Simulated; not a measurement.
# Barriers and T(E) in SiC/Mg, part 5 of 5

Is SiC/Mg a contact for electrons or for holes? The semiconductor is SiC zinc blende(111), undoped, with its far face capped by hydrogen, and the metal is Mg hcp(0001), with SiC wurtzite(0001) between them (whole bilayers). After relaxation the nearest pair at the metal is Mg–Si at 2.92 Å, at a slant. The common net has a side of 3.094 Å, which strains the semiconductor by -0.1 %, the layer between by +0.1 % and the metal by -3.0 %, against typed lattice constants near PBE's. The first steps treat the bulk crystals alone.

PBE DFT, plane waves, PAW files (the session's first sound run).

So far, transmission at the Fermi level (a spin, zone mean): step 5 (the contact's transmission, atomic planes in the barrier 8 …, PBE) 5.3e-4; step 6 (43 atoms, atomic planes in the barrier 16, gap between the …, PBE) 7.4e-6; step 7 (LDA) 5.2e-4. Also channels of the lower lead: step 5 0.00926; step 7 0.00926.

## Step 8: A repeat with changed settings

This step: PBE DFT, plane waves, PAW files; ballistic transmission by layer matching between semi-infinite leads; changed: output.transmission.leads = null.

This run repeats an earlier one, its twin (the mis run, 8 atomic planes between the electrodes), with one setting changed (output.transmission.leads; files written aside). It is meant to test whether the program finds a usable lead, or takes the one named. Where the input is shown as a difference, that is against the step before, not the twin.

Input file input.yaml:

```yaml
crystal:
  lattice:
    - [3.094, 0.0, 0.0]
    - [-1.547, 2.6794825993, 0.0]
    - [0.0, 0.0, 72.1018992989]
  atoms:
    - { symbol: C, position: [0.66666667, 0.33333333, 0.1123410074] }
    - { symbol: Si, position: [0.0, 0.0, 0.1211139221] }
    - { symbol: C, position: [0.0, 0.0, 0.1474174815] }
    - { symbol: Si, position: [0.33333333, 0.66666667, 0.1561903962] }
    - { symbol: C, position: [0.33333333, 0.66666667, 0.1824939556] }
    - { symbol: Si, position: [0.66666667, 0.33333333, 0.1912668703] }
    - { symbol: C, position: [0.66666667, 0.33333333, 0.2175704296] }
    - { symbol: Si, position: [0.0, 0.0, 0.2263433444] }
    - { symbol: C, position: [0.0, 0.0, 0.2526469037] }
    - { symbol: Si, position: [0.33333333, 0.66666667, 0.2614198185] }
    - { symbol: C, position: [0.33333333, 0.66666667, 0.2877233778] }
    - { symbol: Si, position: [0.66666667, 0.33333333, 0.2964962926] }
    - { symbol: C, position: [0.66666667, 0.33333333, 0.3228025179] }
    - { symbol: Si, position: [0.0, 0.0, 0.3315311282] }
    - { symbol: C, position: [0.0, 0.0, 0.3578410621] }
    - { symbol: Si, position: [0.33333333, 0.66666667, 0.3666267027] }
    - { symbol: C, position: [0.33333333, 0.66666667, 0.3930267185] }
    - { symbol: Si, position: [0.0, 0.0, 0.4018024832] }
    - { symbol: C, position: [0.0, 0.0, 0.4282059885] }
    - { symbol: Si, position: [0.33333333, 0.66666667, 0.4369685847] }
    - { symbol: C, position: [0.33333333, 0.66666667, 0.4634218618] }
    - { symbol: Si, position: [0.0, 0.0, 0.4725664989] }
    - { symbol: Mg, position: [0.33333333, 0.66666667, 0.5046896762] }
    - { symbol: Mg, position: [0.0, 0.0, 0.5407796958] }
    - { symbol: Mg, position: [0.33333333, 0.66666667, 0.5765081386] }
    - { symbol: Mg, position: [0.0, 0.0, 0.6127755875] }
    - { symbol: Mg, position: [0.33333333, 0.66666667, 0.6490430364] }
    - { symbol: Mg, position: [0.0, 0.0, 0.6853104853] }
    - { symbol: Mg, position: [0.33333333, 0.66666667, 0.7215779342] }
    - { symbol: Mg, position: [0.0, 0.0, 0.7578453831] }
    - { symbol: Mg, position: [0.33333333, 0.66666667, 0.7941128321] }
    - { symbol: Mg, position: [0.0, 0.0, 0.830380281] }
    - { symbol: Mg, position: [0.33333333, 0.66666667, 0.8666477299] }
    - { symbol: Mg, position: [0.0, 0.0, 0.9029151788] }
    - { symbol: H, position: [0.66666667, 0.33333333, 0.0970848212] }
kpoints:
  mp_grid: { grid: [12, 12, 1] }
scf:
  occupations: { method: fermi_dirac, width: 0.1 }
  max_iter: 150
hamiltonian:
  xc: pbe
efield:
  axis: 3
  dipole_correction: true
output:
  transmission: { kmesh: [18, 18], e_range: [-2.5, 2.5], de: 0.05 }
  dos: { projected: true, e_range: [-6, 5], de: 0.05 }
  write_potential: true
  write_density: true
  volumetric_format: npy
```

The run is started by

```console
$ dft run input.yaml --threads 4 --pin off --max-ram 10240MiB --backend cpu --events-out ev --progress --plain --runs-dir out
```

Numbers of over 12 decimals in the logs are rounded to 6 here.

The log of the run:

```text
[...]
Crystal: 35 atoms, lattice volume = 597.748 Å³
Basis set: ecut = 420 eV, 11641 PW (Γ)
Bands: 140, of which v1, the nominal top of the filled ones, is band 105 counted from 1 (104 counted from 0)
Symmetry: 6 space group operations
[...]
k-points: 19 of 144 (time reversal used)
[...]
SCF iter   1: F=—  HF=-32859.416334 eV  |F-HF|=—  |Δ(HF+E_count)|=         —  Δρ=2.80e-3  dr2=4.02e0  ethr=1.77e-3  p=-0.065 e·Å  D=-1.96e-2 V/Å  ΔV_dip=1.41 eV  dr2_dipole=1.94e0  V_vac-E_F(+/−)=3.65/2.35 eV  ⟨swp⟩=11.2  Hψ=15075  notcnv=0  defer=206
[...]
SCF iter  15: F=-32859.345409 eV  HF=-32859.345409 eV  |F-HF|=2.00e-8  |Δ(HF+E_count)|=   1.52e-8  Δρ=9.75e-7  dr2=2.10e-8  ethr=4.78e-11  p=-0.039 e·Å  D=-1.18e-2 V/Å  ΔV_dip=0.85 eV  dr2_dipole=3.09e-9  V_vac-E_F(+/−)=3.60/2.84 eV  ⟨swp⟩=19.5  Hψ=11071  notcnv=0
[...]
SCF 1 converged in 15 iterations: F = -32859.345409 eV  dr2 = 2.10e-8
[...]
transmission: 585 of 5846 steps passed
transmission: 1170 of 5846 steps passed
[...]
transmission: 5846 of 5846 steps passed
[...]
SCF converged after 15 iterations
Free energy (F): -32859.345409 eV
[...]
Internal energy: -32859.146078 eV  (E = F + TS)
E sigma→0 (E₀):  -32859.245743 eV
Entropy (-TS):   -0.199331 eV (-5.695 meV/atom)
Fermi energy:    6.277988 eV
Dipole field:    D = -0.011843 V/Å  (p = -0.039123 e·Å, saw-weighted, corrected)
Work function:   Φ+ = 3.6059 eV (in doubt: plateau slope 5.7e-1 eV/Å)   Φ− = 2.8419 eV
[...]
--- Band table (eV; the first three rows and the last of 19) ---
  k-point 0: bands = [... 101 lower, 4.7957, 4.7957, 4.9643, 4.9643, 5.5297, 6.3744, 7.2569, 8.1559, ... 31 higher]
  k-point 1: bands = [... 101 lower, 4.6602, 4.7327, 4.7731, 4.8894, 5.6497, 6.4955, 7.3777, 8.2764, ... 31 higher]
  k-point 2: bands = [... 101 lower, 4.5135, 4.5775, 4.6698, 5.0704, 6.0089, 6.8524, 7.7294, 8.6209, ... 31 higher]
  k-point 18: bands = [... 101 lower, 6.1359, 6.1483, 6.2978, 6.3298, 6.3853, 6.4913, 6.5087, 6.6967, ... 31 higher]
--- Transmission ---
  basis      : 73 plane waves across, 110 finite elements along
  points     : 37, standing for a mesh of 18 x 18
[...]
channels       : 9.259259e-3 a spin
[...]
slowest decay  : 0.0787 /Å at (0.4444, 0.0000)
[...]
channels       : 8.734568e-1 a spin
[...]
slowest decay  : 0.0133 /Å at (0.1667, 0.1667)
  junction   : crystal 0 to crystal 1, 19.48 to 48.80 Å
    transmission   : 5.293266e-4 a spin
[...]
junction   : crystal 0 to crystal 0, 19.48 to 89.05 Å
    transmission   : 1.266217e-19 a spin
[...]
junction   : crystal 1 to crystal 0, 54.03 to 89.05 Å
    transmission   : 5.304100e-18 a spin
[...]
junction   : crystal 1 to crystal 1, 54.03 to 120.90 Å
    transmission   : 3.721418e-16 a spin
[...]
```

Run time: 5.7 min. Hardware: 4 threads of Arm Neoverse V1, shared host; peak memory 2.8 GiB.

This number moved little. The mean transmission between -2.50 and +2.50 eV is 0.0525 against 0.0525 in the twin: no change within 1 %, at 1.6 times the CPU time.

The two runs compared:

```csv
quantity,this run,sound run,difference
"transmission at the Fermi level (a spin, zone mean)",5.293e-4,5.293e-4,-5.8e-9
```

## Step 9: Outcome

```
valence edge of the semiconductor lead against the Fermi level, 8 planes     : -1.45 eV
conduction edge of the semiconductor lead against the Fermi level, 8 planes  : +0.00 eV
valence edge of the semiconductor lead against the Fermi level, 16 planes    : -1.45 eV
conduction edge of the semiconductor lead against the Fermi level, 16 planes : -0.05 eV
valence edge of the semiconductor lead against the Fermi level, LDA          : -1.40 eV
conduction edge of the semiconductor lead against the Fermi level, LDA       : +0.00 eV
```

**Reading.** The metal's Fermi level lies at the conduction edge of the semiconductor (edges at -1.45 and +0.00 eV), so no Schottky barrier is left for electrons in the semiconductor, and the layer between limits the current. The edges are read from the typed mesh and energy grid, to 0.05 eV at best; the semiconductor's potential still steps by 51 meV a period, so they depend on where the lead is cut. Adding 8 atomic planes to the layer under the metal moves the conduction edge by -0.05 eV, about one grid step or less. LDA moves the edges to -1.40 and +0.00 eV, 1.40 eV apart on the grid against 1.45 eV. The semiconductor is undoped and only a few nanometres thick, with its far face capped by hydrogen. A semilocal functional narrows gaps, and the two barriers add up to the gap, so their sum is too small. No spin-orbit coupling, phonons, disorder or image charges enter; the interfaces are ordered, one cell wide and lattice-matched by strain. Semilocal gaps are too small, which can bring a band edge of the barrier nearer to the Fermi level than it is.

[Logs are printed without paths, hosts, clocks, repeated set-up lines and the standing remarks that a program may print on its own settings, such as how far it seeks lower states.]

[Hosts, paths, dates, database ids (printed as entryN), source tags and the programs' standing remarks are cut or masked in the printed files.]
